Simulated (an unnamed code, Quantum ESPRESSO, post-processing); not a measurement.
# Gate doping of 1T-ZnF2, 1 layer, part 4 of 8

Aim: where the induced charge goes and how the bands change when 1T-ZnF2, 1 layer is doped by a gate.

Quantum ESPRESSO 7.5; plane-wave DFT, PBE, GBRV ultrasoft pseudopotentials; geometry by the unnamed code with PAW datasets.

So far. Step 3 (Ground state: neutral sheet, no gate): The run needed 15 iterations to bring the estimated error under 1e-07 Ry. Step 6 (Band structure: neutral sheet, no gate): Along this path the valence top lies at Γ and the conduction bottom at Γ. The valence levels at Γ and M lie only 0.03 eV apart, so strain, functional or spin-orbit coupling can change their order.

**7. Self-consistent run: charge 0.0103 e against a gate**

gate = .true. adds a charged plate at zgate that balances tot_charge; a barrier (block_1 to block_2, block_height) keeps the electrons off it, and dipfield leaves the far side free of field. Negative tot_charge adds electrons. The total energies that the log prints beside a gate are not used here.

The input, g1.in:

```
&control
  prefix = 'g1'
  outdir = './out'
  pseudo_dir = './pseudo'
  calculation = 'scf'
  tprnfor = .true.
  tefield = .true.
  dipfield = .true.
  gate = .true.
/
&system
  ibrav = 0
  nat = 3
  ntyp = 2
  ecutwfc = 40
  ecutrho = 200
  occupations = 'smearing'
  smearing = 'fd'
  degauss = 0.004
  edir = 3
  emaxpos = 0.228915
  eopreg = 0.01
  eamp = 0.0
  zgate = 0.240915
  block = .true.
  block_1 = 0.157841
  block_2 = 0.323989
  block_height = 2.0
  tot_charge = 0.0103
  nbnd = 23
/
&electrons
  conv_thr = 1e-07
  mixing_beta = 0.4
  electron_maxstep = 120
  mixing_mode = 'local-TF'
  startingpot = 'file'
/
ATOMIC_SPECIES
  F   18.9984  f_pbe_v1.4.uspp.F.UPF
  Zn  65.3800  zn_pbe_v1.uspp.F.UPF
CELL_PARAMETERS angstrom
  3.17212205224709 -0.00000000000000 0.00000000000000
  -1.58606102612354 2.74713828115081 0.00000000000000
  0.00000000000000 0.00000000000000 24.07486515440000
ATOMIC_POSITIONS crystal
  F   0.666666666667 0.333333333333 0.459264699855
  Zn  0.000000000000 -0.000000000000 0.500000083733
  F   0.333333333333 0.666666666667 0.540735216412
K_POINTS automatic
  18 18 1 0 0 0
```

On the command line:

```bash
cp -r out/g0.save out/g1.save
OMP_NUM_THREADS=1 mpirun -n 4 pw.x -nk 4 -in g1.in > g1.out
```

The log of the run:

```text
[banner, memory and clock lines left out]
Program PWSCF v.7.5 starts
[citation notice left out]

[...]
Message from routine setup:
[...]
bravais-lattice index     =            0
     lattice parameter (alat)  =       5.9944  a.u.
     unit-cell volume          =    1415.7640 (a.u.)^3
     number of atoms/cell      =            3
     number of atomic types    =            2
     number of electrons       =        33.99
     number of Kohn-Sham states=           23
     kinetic-energy cutoff     =      40.0000  Ry
     charge density cutoff     =     200.0000  Ry
     scf convergence threshold =      1.0E-07
     mixing beta               =       0.4000
     number of iterations used =            8  local-TF  mixing
     Exchange-correlation= SLA  PW   PBE  PBE
                           (   1   4   3   4   0   0   0)

[...]
PseudoPot. # 1 for F  read from file:
     ./pseudo/f_pbe_v1.4.uspp.F.UPF
     Pseudo is Ultrasoft, Zval =  7.0
     Generated by new atomic code, or converted to UPF format
     Using radial grid of  799 points,  4 beta functions with:
                l(1) =   0
                l(2) =   0
                l(3) =   1
                l(4) =   1
     Q(r) pseudized with  8 coefficients,  rinner =    0.950   0.950   0.950

     PseudoPot. # 2 for Zn read from file:
     ./pseudo/zn_pbe_v1.uspp.F.UPF
     Pseudo is Ultrasoft, Zval = 20.0
     Generated by new atomic code, or converted to UPF format
     Using radial grid of  943 points,  6 beta functions with:
                l(1) =   0
                l(2) =   0
                l(3) =   1
                l(4) =   1
                l(5) =   2
                l(6) =   2
     Q(r) pseudized with  8 coefficients,  rinner =    1.100   1.100   1.100
                                                       1.100   1.100

     atomic species   valence    mass     pseudopotential
     F                 7.00    18.99840     F ( 1.00)
     Zn               20.00    65.38000     Zn( 1.00)

      6 Sym. Ops. (no inversion) found

                                    s                        frac. trans.

      isym =  1     identity

 cryst.   s( 1) = (     1          0          0      )
                  (     0          1          0      )
                  (     0          0          1      )

 cart.    s( 1) = (  1.0000000 -0.0000000  0.0000000 )
                  (  0.0000000  1.0000000  0.0000000 )
                  (  0.0000000  0.0000000  1.0000000 )

      isym =  2     120 deg rotation - cryst. axis [0,0,1]

 cryst.   s( 2) = (     0          1          0      )
                  (    -1         -1          0      )
                  (     0          0          1      )

 cart.    s( 2) = ( -0.5000000 -0.8660254  0.0000000 )
                  (  0.8660254 -0.5000000  0.0000000 )
                  (  0.0000000  0.0000000  1.0000000 )

      isym =  3     120 deg rotation - cryst. axis [0,0,-1]

 cryst.   s( 3) = (    -1         -1          0      )
                  (     1          0          0      )
                  (     0          0          1      )

 cart.    s( 3) = ( -0.5000000  0.8660254  0.0000000 )
                  ( -0.8660254 -0.5000000  0.0000000 )
                  (  0.0000000  0.0000000  1.0000000 )

      isym =  4     inv. 180 deg rotation - cart. axis [1,0,0]

 cryst.   s( 4) = (    -1          0          0      )
                  (     1          1          0      )
                  (     0          0          1      )

 cart.    s( 4) = ( -1.0000000  0.0000000  0.0000000 )
                  (  0.0000000  1.0000000  0.0000000 )
                  (  0.0000000  0.0000000  1.0000000 )

      isym =  5     inv. 180 deg rotation - cryst. axis [0,1,0]

 cryst.   s( 5) = (     1          1          0      )
                  (     0         -1          0      )
                  (     0          0          1      )

 cart.    s( 5) = (  0.5000000  0.8660254  0.0000000 )
                  (  0.8660254 -0.5000000  0.0000000 )
                  (  0.0000000  0.0000000  1.0000000 )

      isym =  6     inv. 180 deg rotation - cryst. axis [1,1,0]

 cryst.   s( 6) = (     0         -1          0      )
                  (    -1          0          0      )
                  (     0          0          1      )

 cart.    s( 6) = (  0.5000000 -0.8660254  0.0000000 )
                  ( -0.8660254 -0.5000000  0.0000000 )
                  (  0.0000000  0.0000000  1.0000000 )

[...]
number of k points=    37  Fermi-Dirac smearing, width (Ry)=  0.0040
[...]
Dense  grid:    67879 G-vectors     FFT dimensions: (  27,  27, 216)

     Smooth grid:    48195 G-vectors     FFT dimensions: (  25,  25, 192)

     Adding charged plate to compensate the charge of the system - add_gatefield
     see PRB 89, 245406 (2014), works only for 2D systems perpendicular to z
                                i.e. 3rd lattice vector is (0,0,c)

        prefactor of the potential in [Ha a.u.]:     0.002080
               position of the gate within cell:     0.24091
         ion-gate + gate-gate contribution to the total energy:     1.230941
                         gate-gate contribution:     0.000162

        Adding potential to prevent charge spilling into region of the gate
        Potential is linearly increased and decreased within the first/last eopreg of block_size
[...]
total energy              =    -557.88125682 Ry
     estimated scf accuracy    <       0.00000225 Ry

     iteration #  7     ecut=    40.00 Ry     beta= 0.40
[...]
[...]
------------------
[...]
negative rho (up, down):  6.118E-04 0.000E+00

[...]
Dipole                0.0918 Ry au,          0.2334 Debye
[...]
total energy              =    -557.88125675 Ry
     estimated scf accuracy    <       0.00000127 Ry

     iteration #  8     ecut=    40.00 Ry     beta= 0.40
[...]
[...]
------------------
[...]
negative rho (up, down):  7.212E-04 0.000E+00

[...]
Dipole                0.0960 Ry au,          0.2440 Debye
[...]
total energy              =    -557.88125620 Ry
     estimated scf accuracy    <       0.00000088 Ry

     iteration #  9     ecut=    40.00 Ry     beta= 0.40
[...]
[...]
------------------
[...]
negative rho (up, down):  7.350E-04 0.000E+00

[...]
Dipole                0.0980 Ry au,          0.2490 Debye
[...]
total energy              =    -557.88125606 Ry
     estimated scf accuracy    <       0.00000021 Ry

     iteration # 10     ecut=    40.00 Ry     beta= 0.40
[...]
[...]
------------------
[...]
negative rho (up, down):  7.408E-04 0.000E+00

[...]
Dipole                0.0984 Ry au,          0.2502 Debye
[...]
total energy              =    -557.88125600 Ry
     estimated scf accuracy    <       0.00000020 Ry

     iteration # 11     ecut=    40.00 Ry     beta= 0.40
[...]
[...]
------------------
[...]
negative rho (up, down):  7.717E-04 0.000E+00

[...]
Dipole                0.0987 Ry au,          0.2508 Debye
[...]
End of self-consistent calculation

          k = 0.0000 0.0000 0.0000 (  5995 PWs)   bands (ev):

  -128.7858 -83.0233 -82.9825 -82.9825 -28.0042 -27.2556 -11.2630 -11.2630
   -11.1266  -9.8163  -9.8163  -8.6975  -8.4180  -8.4180  -8.1127  -6.9823
    -6.9823  -2.4162   0.9728   1.7787   2.2291   2.9429   3.8977

     occupation numbers
     1.0000   1.0000   1.0000   1.0000   1.0000   1.0000   1.0000   1.0000
     1.0000   1.0000   1.0000   1.0000   1.0000   1.0000   1.0000   0.9729
     0.9729   0.0000   0.0000   0.0000   0.0000   0.0000   0.0000

          k = 0.0000 0.0642 0.0000 (  5957 PWs)   bands (ev):

  -128.7858 -83.0233 -82.9826 -82.9825 -27.9924 -27.2562 -11.2605 -11.2497
   -11.1087  -9.8392  -9.8312  -8.8056  -8.4223  -8.3789  -8.0907  -7.0346
    -6.9908  -2.3061   1.0502   1.8419   2.2919   3.0020   3.9509

     occupation numbers
     1.0000   1.0000   1.0000   1.0000   1.0000   1.0000   1.0000   1.0000
     1.0000   1.0000   1.0000   1.0000   1.0000   1.0000   1.0000   0.9895
     0.9767   0.0000   0.0000   0.0000   0.0000   0.0000   0.0000

[...]
the Fermi energy is    -6.7874 ev

!    total energy              =    -557.88125598 Ry
     estimated scf accuracy    <       0.00000002 Ry
     smearing contrib. (-TS)   =      -0.00023852 Ry
     internal energy E=F+TS    =    -557.88101746 Ry

     The total energy is F=E-TS. E is the sum of the following terms:
     one-electron contribution =   -3248.07463736 Ry
     hartree contribution      =    1624.13683568 Ry
     xc contribution           =     -61.01855244 Ry
     ewald contribution        =    1125.84430905 Ry
     electric field correction =       0.00008640 Ry
     gate field correction     =       1.23094121 Ry

     convergence has been achieved in  11 iterations

     Forces acting on atoms (cartesian axes, Ry/au):

     atom    1 type  1   force =     0.00000000    0.00000000    0.00229871
     atom    2 type  2   force =    -0.00000000   -0.00000000   -0.00362332
     atom    3 type  1   force =     0.00000000    0.00000000    0.00132461
     The non-local contrib.  to forces
     atom    1 type  1   force =     0.00000000   -0.00000000    0.85150869
     atom    2 type  2   force =     0.00000000    0.00000000    0.02085563
     atom    3 type  1   force =     0.00000000    0.00000000   -0.82231287
     The ionic contribution  to forces
     atom    1 type  1   force =    -0.00000000    0.00000000  -54.44907119
     atom    2 type  2   force =    -0.00000000    0.00000000    0.00012188
     atom    3 type  1   force =     0.00000000   -0.00000000   54.44894931
     The local contribution  to forces
     atom    1 type  1   force =    -0.00000000    0.00000000   53.62813320
     atom    2 type  2   force =     0.00000000    0.00000000    0.05158608
     atom    3 type  1   force =     0.00000000   -0.00000000  -53.60179211
     The core correction contribution to forces
     atom    1 type  1   force =     0.00000000    0.00000000    0.00000000
     atom    2 type  2   force =     0.00000000    0.00000000    0.00000000
     atom    3 type  1   force =     0.00000000    0.00000000    0.00000000
     The Hubbard contrib.    to forces
     atom    1 type  1   force =     0.00000000    0.00000000    0.00000000
     atom    2 type  2   force =     0.00000000    0.00000000    0.00000000
     atom    3 type  1   force =     0.00000000    0.00000000    0.00000000
     The SCF correction term to forces
     atom    1 type  1   force =     0.00000000    0.00000000    0.00011126
     atom    2 type  2   force =     0.00000000    0.00000002   -0.00135445
     atom    3 type  1   force =    -0.00000000   -0.00000000    0.00011951

     Gate contribution to forces:
     atom    1 type  1   force =     0.00000000    0.00000000   -0.01640050
     atom    2 type  2   force =     0.00000000    0.00000000   -0.04008138
     atom    3 type  1   force =     0.00000000    0.00000000   -0.01165647

     Total force =     0.004491     Total SCF correction =     0.001364
     SCF correction compared to forces is large: reduce conv_thr to get better values

[...]
```

This step gave:

| Property | Result |
| --- | --- |
| Fermi energy | -6.787 eV |

The run needed 11 iterations to bring the estimated error under 1e-07 Ry.

**8. Valence density**

The input, g1.rho.in:

```
&inputpp
  prefix = 'g1'
  outdir = './out'
  filplot = 'g1.rho.dat'
  plot_num = 0
/
```

On the command line:

```bash
OMP_NUM_THREADS=1 mpirun -n 4 pp.x -in g1.rho.in > g1.rho.out
```

Numbers from this step:

* electrons by integration: 33.99 e

The density integrates to 33.990 electrons, as the 33.99 of the input ask.

**9. Potential by pp.x**

The potential should show the barrier, the kink at the plate, the step of the dipole correction and a flat far side.

The input, g1.pot.in:

```
&inputpp
  prefix = 'g1'
  outdir = './out'
  filplot = 'g1.pot.dat'
  plot_num = 11
/
```

On the command line:

```bash
OMP_NUM_THREADS=1 mpirun -n 4 pp.x -in g1.pot.in > g1.pot.out
```

The log of the run:

```text
[banner, memory and clock lines left out]
Program POST-PROC v.7.5 starts
[citation notice left out]

[...]
./out/g1.save/

[...]
negative rho (up, down):  7.717E-04 0.000E+00

     Adding external electric field

     Computed dipole along edir(3) :
        Dipole                0.0987 Ry au,          0.2508 Debye
        Dipole field          0.0009 Ry au,

        Potential amp.       -0.0789 Ry
        Total length         45.0400 bohr

     Calling punch_plot, plot_num =  11

     Adding external electric field

     Computed dipole along edir(3) :
        Dipole                0.0987 Ry au,          0.2508 Debye
        Dipole field          0.0009 Ry au,

        Potential amp.       -0.0789 Ry
        Total length         45.0400 bohr

     Writing data to file  g1.pot.dat
     Message from routine chdens:
     namelist plot not found or invalid, exiting
```

Electrostatic potential energy of an electron, with the sawtooth; zero at the Fermi level. Potential energy, planar mean against z:

z (Å), potential energy, planar mean (eV) and a bar from the least value:
```
        0        8.9 ###########
        1        8.9 ###########
        2        8.9 ###########
        3        8.9 ###########
        4       31.5 ##########################
        5       36.1 #############################
        6       37.1 ##############################
        7       36.9 ##############################
        8        9.5 ###########
        9        9.3 ###########
       10        8.7 ###########
       11       -2.5 ###
       12       -6.6 
       13       -3.2 ##
       14        8.4 ##########
       15        8.9 ###########
       16        8.9 ###########
       17        8.9 ###########
       18        8.9 ###########
       19        8.9 ###########
       20        8.9 ###########
       21        8.9 ###########
       22        8.9 ###########
       23        8.9 ###########
```

**10. Induced charge**

The planar mean oscillates, so the rows of the table below give means over windows of 1 Å about each position, cut where the curve ends. Its maxima inside the range that stand out by 2 % of the span (Å: e/Å³): 10.8: -3.6e-4, 11.8: -3.0e-5, 12.7: 1.8e-5. Its minima: 10.5: -6.9e-4, 11.1: -6.9e-4, 12.3: -2.8e-4, 13.0: -3.0e-4.

Table of planar mean by z; means over each step:

z (Å), planar mean (e/Å³) and a bar from the least value:
```
        6    0.00000 ##############################
        7    0.00000 ##############################
        8   -0.00001 #############################
        9   -0.00005 ###########################
       10   -0.00041 #####
       11   -0.00049 
       12   -0.00013 ######################
       13   -0.00010 ########################
       14    0.00001 ##############################
       15    0.00000 ##############################
       16    0.00000 ##############################
       17    0.00000 ##############################
```

Table of running integral, electrons below z by z:

```
z (Å)  running integral, electrons below z (e/Å²)
  6.5                                     -3.1e-8
  7.0                                     -1.6e-7
  7.5                                     -7.9e-7
  8.0                                     -2.5e-6
  8.5                                     -6.6e-6
  9.0                                     -2.0e-5
  9.5                                     -6.4e-5
 10.0                                     -2.0e-4
 10.5                                     -5.0e-4
 11.0                                     -7.5e-4
 11.5                                     -9.7e-4
 12.0                                     -1.0e-3
 12.5                                    -0.00110
 13.0                                    -0.00114
 13.5                                    -0.00119
 14.0                                    -0.00119
 14.5                                    -0.00118
 15.0                                    -0.00118
 15.5                                    -0.00118
 16.0                                    -0.00118
 16.5                                    -0.00118
 17.0                                    -0.00118
 17.5                                    -0.00118
 18.0                                    -0.00118
 18.5                                    -0.00118
 19.0                                    -0.00118
 19.5                                    -0.00118
 20.0                                    -0.00118
 20.5                                    -0.00118
 21.0                                    -0.00118
 21.5                                    -0.00118
 22.0                                    -0.00118
 22.5                                    -0.00118
 23.0                                    -0.00118
 23.5                                    -0.00118
```

(Part 4 of 8 ends here.)

[Logs are printed without paths, hosts, clocks, repeated set-up lines and the standing remarks that a program may print on its own settings, such as how far it seeks lower states.]

[Hosts, paths, dates, database ids (printed as entryN), source tags and the programs' standing remarks are cut or masked in the printed files.]

[Maps of the electrostatic potential energy from the unnamed code leave out the sawtooth potential of an applied field or a dipole correction, so their vacuum need not be flat; planar profiles and work functions include it.]
